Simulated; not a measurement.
# Pulling apart: apex to apex contact, between Ir (111) faces with pyramids, part 5 of 6

Aim: conductance and force as the electrodes are drawn apart.

DFT PBE, plane waves, PAW; relaxation of a junction, electrodes held but for their tips (the session's first sound run).

So far, conductance of the junction (G₀): step 3 (transmission, displacement -1 Å) 2.07; step 5 (displacement -0.7 Å) 1.76; step 7 (displacement -0.4 Å) 1.44; step 9 (displacement -0.1 Å) 1.24.

## (11) The open system, displacement 0.3 Å

This step: DFT PBE, plane waves, PAW; transmission of a junction between electrodes.

The transmission is computed for this geometry in the same way.

input.yaml reads:

```yaml
crystal:
  lattice:
    - [8.2095097296, 0.0, 0.0]
    - [4.1047548648, 7.1096439784, 0.0]
    - [0.0, 0.0, 22.5591544189]
  atoms:
    - { symbol: Ir, position: [0.722222222, 0.722222222, -3.0e-10] }
    - { symbol: Ir, position: [0.722222222, 0.055555556, -3.0e-10] }
    - { symbol: Ir, position: [0.722222222, 0.388888889, -3.0e-10] }
    - { symbol: Ir, position: [0.055555556, 0.722222222, -3.0e-10] }
    - { symbol: Ir, position: [0.0555555557, 0.0555555557, -3.0e-10] }
    - { symbol: Ir, position: [0.0555555557, 0.3888888887, -3.0e-10] }
    - { symbol: Ir, position: [0.388888889, 0.722222222, -3.0e-10] }
    - { symbol: Ir, position: [0.3888888887, 0.0555555557, -3.0e-10] }
    - { symbol: Ir, position: [0.388888889, 0.388888889, -3.0e-10] }
    - { symbol: Ir, position: [0.8333333333, 0.8333333333, 0.0990438512] }
    - { symbol: Ir, position: [0.833333333, 0.166666667, 0.0990438512] }
    - { symbol: Ir, position: [0.833333333, 0.5, 0.0990438512] }
    - { symbol: Ir, position: [0.166666667, 0.833333333, 0.0990438512] }
    - { symbol: Ir, position: [0.1666666667, 0.1666666667, 0.0990438512] }
    - { symbol: Ir, position: [0.166666667, 0.5, 0.0990438512] }
    - { symbol: Ir, position: [0.5, 0.833333333, 0.0990438512] }
    - { symbol: Ir, position: [0.5, 0.166666667, 0.0990438512] }
    - { symbol: Ir, position: [0.5, 0.5, 0.0990438512] }
    - { symbol: Ir, position: [0.9444444443, 0.9444444443, 0.1980877022] }
    - { symbol: Ir, position: [0.944444444, 0.277777778, 0.1980877022] }
    - { symbol: Ir, position: [0.9444444443, 0.6111111113, 0.1980877022] }
    - { symbol: Ir, position: [0.277777778, 0.944444444, 0.1980877022] }
    - { symbol: Ir, position: [0.277777778, 0.277777778, 0.1980877022] }
    - { symbol: Ir, position: [0.277777778, 0.611111111, 0.1980877022] }
    - { symbol: Ir, position: [0.6111111113, 0.9444444443, 0.1980877022] }
    - { symbol: Ir, position: [0.611111111, 0.277777778, 0.1980877022] }
    - { symbol: Ir, position: [0.611111111, 0.611111111, 0.1980877022] }
    - { symbol: Ir, position: [0.3968382147, 0.3968382147, 0.2922704435] }
    - { symbol: Ir, position: [0.7063235706, 0.3968382147, 0.2922704435] }
    - { symbol: Ir, position: [0.3968382147, 0.7063235706, 0.2922704435] }
    - { symbol: Ir, position: [0.5, 0.5, 0.3858933938] }
    - { symbol: Ir, position: [0.5, 0.5, 0.5150627535] }
    - { symbol: Ir, position: [0.6031617853, 0.6031617853, 0.6086857038] }
    - { symbol: Ir, position: [0.2936764294, 0.6031617853, 0.6086857038] }
    - { symbol: Ir, position: [0.6031617853, 0.2936764294, 0.6086857038] }
    - { symbol: Ir, position: [0.388888889, 0.388888889, 0.7028684452] }
    - { symbol: Ir, position: [0.388888889, 0.722222222, 0.7028684452] }
    - { symbol: Ir, position: [0.3888888887, 0.0555555557, 0.7028684452] }
    - { symbol: Ir, position: [0.722222222, 0.388888889, 0.7028684452] }
    - { symbol: Ir, position: [0.722222222, 0.722222222, 0.7028684452] }
    - { symbol: Ir, position: [0.722222222, 0.055555556, 0.7028684452] }
    - { symbol: Ir, position: [0.0555555557, 0.3888888887, 0.7028684452] }
    - { symbol: Ir, position: [0.055555556, 0.722222222, 0.7028684452] }
    - { symbol: Ir, position: [0.0555555557, 0.0555555557, 0.7028684452] }
    - { symbol: Ir, position: [0.5, 0.5, 0.8019122962] }
    - { symbol: Ir, position: [0.5, 0.833333333, 0.8019122962] }
    - { symbol: Ir, position: [0.5, 0.166666667, 0.8019122962] }
    - { symbol: Ir, position: [0.833333333, 0.5, 0.8019122962] }
    - { symbol: Ir, position: [0.8333333333, 0.8333333333, 0.8019122962] }
    - { symbol: Ir, position: [0.833333333, 0.166666667, 0.8019122962] }
    - { symbol: Ir, position: [0.166666667, 0.5, 0.8019122962] }
    - { symbol: Ir, position: [0.166666667, 0.833333333, 0.8019122962] }
    - { symbol: Ir, position: [0.1666666667, 0.1666666667, 0.8019122962] }
    - { symbol: Ir, position: [0.611111111, 0.611111111, 0.9009561477] }
    - { symbol: Ir, position: [0.6111111113, 0.9444444443, 0.9009561477] }
    - { symbol: Ir, position: [0.611111111, 0.277777778, 0.9009561477] }
    - { symbol: Ir, position: [0.9444444443, 0.6111111113, 0.9009561477] }
    - { symbol: Ir, position: [0.9444444443, 0.9444444443, 0.9009561477] }
    - { symbol: Ir, position: [0.944444444, 0.277777778, 0.9009561477] }
    - { symbol: Ir, position: [0.277777778, 0.611111111, 0.9009561477] }
    - { symbol: Ir, position: [0.277777778, 0.944444444, 0.9009561477] }
    - { symbol: Ir, position: [0.277777778, 0.277777778, 0.9009561477] }
kpoints:
  mp_grid: { grid: [4, 4, 1] }
scf:
  occupations: { method: fermi_dirac, width: 0.1 }
hamiltonian:
  xc: pbe
output:
  transmission:
    leads: [[53, 0]]
    e_range: [-0.28, 0.28]
    de: 0.035
    kmesh: [4, 4]
  write_potential: true
  write_density: true
  volumetric_format: npy
```

Started as:

```console
$ dft run input.yaml --threads 8 --pin off --max-ram 20480MiB --backend cpu --events-out ev --progress --plain --runs-dir out
```

Numbers of over 12 decimals in the logs are rounded to 6 here.

The program printed:

```text
[...]
Crystal: 62 atoms, lattice volume = 1316.703 Å³
Basis set: ecut = 420 eV, 25845 PW (Γ)
Bands: 633, of which v1, the nominal top of the filled ones, is band 527 counted from 1 (526 counted from 0)
Symmetry: 12 space group operations
[...]
k-points: 4 of 16
[...]
--- Transmission ---
  basis      : 511 plane waves across, 40 finite elements along
  points     : 4, standing for a mesh of 4 x 4
[...]
filled         : 32.3 meV under the level at which it is neutral
    channels       : 1.325000e1 a spin
[...]
junction   : crystal 0 to crystal 0, -0.42 to 19.91 Å
    transmission   : 1.021877e0 a spin
[...]
resistance     : 6.8693e-3 Ω µm² beyond half of each lead's own
[key lines of the parts left out:]
SCF converged after 11 iterations
Free energy (F): -739963.407370 eV
Fermi energy:    15.369099 eV
```

Elapsed: 29 min, on 8 threads of Arm Neoverse N1, shared host; peak memory 12 GiB.

Transmission, one spin against energy, zero at the Fermi level:

```tsv
energy (eV)	transmission, one spin
-0.280	0.946
-0.245	0.869
-0.210	0.830
-0.175	0.811
-0.140	0.833
-0.105	0.860
-0.070	0.901
-0.035	0.964
0.000	1.02
0.035	1.07
0.070	1.11
0.105	1.08
0.140	1.06
0.175	1.40
0.210	1.53
0.245	1.40
0.280	1.77
```

The conductance is 1.01 G₀. The conductance is 0.82 times that of the last run that gave one. The lead's Hamiltonian steps by 31.5 meV, which the program calls too much for a lead. The largest term of the program's error estimate is 17 %, from the steps of its leads' Hamiltonians or their offsets.

## (12) Relaxing the junction, displacement 0.7 Å

This step: DFT PBE, plane waves, PAW; relaxation of a junction, electrodes held but for their tips.

The electrodes are moved to a displacement of 0.7 Å, starting from the last relaxed geometry, with the added length put in thirds behind each tip atom and into one gap between the tips; the free atoms then relax.

The cell differs from the one that the last finished run ended in (c 22.559 → 22.959 Å).

input.yaml reads:

```yaml
crystal:
  lattice:
    - [8.2095097296, 0.0, 0.0]
    - [4.1047548648, 7.1096439784, 0.0]
    - [0.0, 0.0, 22.9591544189]
  atoms:
    - { symbol: Ir, position: [0.722222222, 0.722222222, 0.0] }
    - { symbol: Ir, position: [0.722222222, 0.055555556, 0.0] }
    - { symbol: Ir, position: [0.722222222, 0.388888889, 0.0] }
    - { symbol: Ir, position: [0.055555556, 0.722222222, 0.0] }
    - { symbol: Ir, position: [0.055555556, 0.055555556, 0.0] }
    - { symbol: Ir, position: [0.055555556, 0.388888889, 0.0] }
    - { symbol: Ir, position: [0.388888889, 0.722222222, 0.0] }
    - { symbol: Ir, position: [0.388888889, 0.055555556, 0.0] }
    - { symbol: Ir, position: [0.388888889, 0.388888889, 0.0] }
    - { symbol: Ir, position: [0.833333333, 0.833333333, 0.097318285] }
    - { symbol: Ir, position: [0.833333333, 0.166666667, 0.097318285] }
    - { symbol: Ir, position: [0.833333333, 0.5, 0.097318285] }
    - { symbol: Ir, position: [0.166666667, 0.833333333, 0.097318285] }
    - { symbol: Ir, position: [0.166666667, 0.166666667, 0.097318285] }
    - { symbol: Ir, position: [0.166666667, 0.5, 0.097318285] }
    - { symbol: Ir, position: [0.5, 0.833333333, 0.097318285] }
    - { symbol: Ir, position: [0.5, 0.166666667, 0.097318285] }
    - { symbol: Ir, position: [0.5, 0.5, 0.097318285] }
    - { symbol: Ir, position: [0.944444444, 0.944444444, 0.19463657] }
    - { symbol: Ir, position: [0.944444444, 0.277777778, 0.19463657] }
    - { symbol: Ir, position: [0.944444444, 0.611111111, 0.19463657] }
    - { symbol: Ir, position: [0.277777778, 0.944444444, 0.19463657] }
    - { symbol: Ir, position: [0.277777778, 0.277777778, 0.19463657] }
    - { symbol: Ir, position: [0.277777778, 0.611111111, 0.19463657] }
    - { symbol: Ir, position: [0.611111111, 0.944444444, 0.19463657] }
    - { symbol: Ir, position: [0.611111111, 0.277777778, 0.19463657] }
    - { symbol: Ir, position: [0.611111111, 0.611111111, 0.19463657] }
    - { symbol: Ir, position: [0.396838215, 0.396838215, 0.287178436] }
    - { symbol: Ir, position: [0.706323571, 0.396838215, 0.287178436] }
    - { symbol: Ir, position: [0.396838215, 0.706323571, 0.287178436] }
    - { symbol: Ir, position: [0.5, 0.5, 0.38497768] }
    - { symbol: Ir, position: [0.5, 0.5, 0.517704034] }
    - { symbol: Ir, position: [0.603161785, 0.603161785, 0.615503277] }
    - { symbol: Ir, position: [0.293676429, 0.603161785, 0.615503277] }
    - { symbol: Ir, position: [0.603161785, 0.293676429, 0.615503277] }
    - { symbol: Ir, position: [0.388888889, 0.388888889, 0.708045144] }
    - { symbol: Ir, position: [0.388888889, 0.722222222, 0.708045144] }
    - { symbol: Ir, position: [0.388888889, 0.055555556, 0.708045144] }
    - { symbol: Ir, position: [0.722222222, 0.388888889, 0.708045144] }
    - { symbol: Ir, position: [0.722222222, 0.722222222, 0.708045144] }
    - { symbol: Ir, position: [0.722222222, 0.055555556, 0.708045144] }
    - { symbol: Ir, position: [0.055555556, 0.388888889, 0.708045144] }
    - { symbol: Ir, position: [0.055555556, 0.722222222, 0.708045144] }
    - { symbol: Ir, position: [0.055555556, 0.055555556, 0.708045144] }
    - { symbol: Ir, position: [0.5, 0.5, 0.805363429] }
    - { symbol: Ir, position: [0.5, 0.833333333, 0.805363429] }
    - { symbol: Ir, position: [0.5, 0.166666667, 0.805363429] }
    - { symbol: Ir, position: [0.833333333, 0.5, 0.805363429] }
    - { symbol: Ir, position: [0.833333333, 0.833333333, 0.805363429] }
    - { symbol: Ir, position: [0.833333333, 0.166666667, 0.805363429] }
    - { symbol: Ir, position: [0.166666667, 0.5, 0.805363429] }
    - { symbol: Ir, position: [0.166666667, 0.833333333, 0.805363429] }
    - { symbol: Ir, position: [0.166666667, 0.166666667, 0.805363429] }
    - { symbol: Ir, position: [0.611111111, 0.611111111, 0.902681714] }
    - { symbol: Ir, position: [0.611111111, 0.944444444, 0.902681714] }
    - { symbol: Ir, position: [0.611111111, 0.277777778, 0.902681714] }
    - { symbol: Ir, position: [0.944444444, 0.611111111, 0.902681714] }
    - { symbol: Ir, position: [0.944444444, 0.944444444, 0.902681714] }
    - { symbol: Ir, position: [0.944444444, 0.277777778, 0.902681714] }
    - { symbol: Ir, position: [0.277777778, 0.611111111, 0.902681714] }
    - { symbol: Ir, position: [0.277777778, 0.944444444, 0.902681714] }
    - { symbol: Ir, position: [0.277777778, 0.277777778, 0.902681714] }
kpoints:
  mp_grid: { grid: [2, 2, 1] }
scf:
  occupations: { method: fermi_dirac, width: 0.1 }
hamiltonian:
  xc: pbe
relax:
  constraints:
    - { sites: [0, 1, 2, 3, 4, 5, 6, 7, 8, 9, 10, 11, 12, 13, 14, 15, 16, 17, 18, 19, 20, 21, 22, 23, 24, 25, 26, 35, 36, 37, 38, 39, 40, 41, 42, 43, 44, 45, 46, 47, 48, 49, 50, 51, 52, 53, 54, 55, 56, 57, 58, 59, 60, 61] }
  f_tol: 0.06
  max_steps: 35
basis:
  ecutwfc: "350 eV"
```

The program printed:

```text
[...]
Crystal: 62 atoms, lattice volume = 1340.050 Å³
Basis set: ecut = 350 eV, 19967 PW (Γ), exchange–correlation on 108×108×288 points (8 copies of the dense FFT grid, shifted against one another)
Bands: 633, of which v1, the nominal top of the filled ones, is band 527 counted from 1 (526 counted from 0)
Symmetry: 12 space group operations
[...]
k-points: 2 of 4
[...]
- { symbol: Ir, position: [0.055556, 0.388889, -4.8387095405713e-11] }
    - { symbol: Ir, position: [0.388889, 0.722222, -4.8387095405713e-11] }
    - { symbol: Ir, position: [0.388889, 0.055556, -4.8387095405713e-11] }
[...]
- { symbol: Ir, position: [0.944444, 0.277778, 0.902682] }
    - { symbol: Ir, position: [0.277778, 0.611111111, 0.902682] }
    - { symbol: Ir, position: [0.277778, 0.944444, 0.902682] }
    - { symbol: Ir, position: [0.277778, 0.277778, 0.902682] }
[key lines of the parts left out:]
SCF converged after 7 iterations
Free energy (F): -739960.595569 eV
Fermi energy:    14.969619 eV
```

Run time: 1.9 min. Hardware: 8 threads; peak memory 4.9 GiB.

The largest force component on a free atom ends at 0.016 eV/Å, under the limit of 0.06. 

## (13) Comparing the runs

Times are for 8 threads of Arm Neoverse N1, shared host. The runs compared:

```tsv
no.	displacement (Å)	energy at zero smearing less the lowest (eV)	time	memory (GiB)
1	-1	0.7237	1.8 min	4.6
2	-0.7	0.1464	83 s	4.7
3	-0.4	0	84 s	4.7
4	-0.1	0.2396	81 s	4.8
5	0.3	0.8606	2 min	4.9
6	0.7	1.427	1.9 min	4.9
```

(Part 5 of 6 ends here.)

[Logs are printed without paths, hosts, clocks, repeated set-up lines and the standing remarks that a program may print on its own settings, such as how far it seeks lower states.]

[Hosts, paths, dates, database ids (printed as entryN), source tags and the programs' standing remarks are cut or masked in the printed files.]
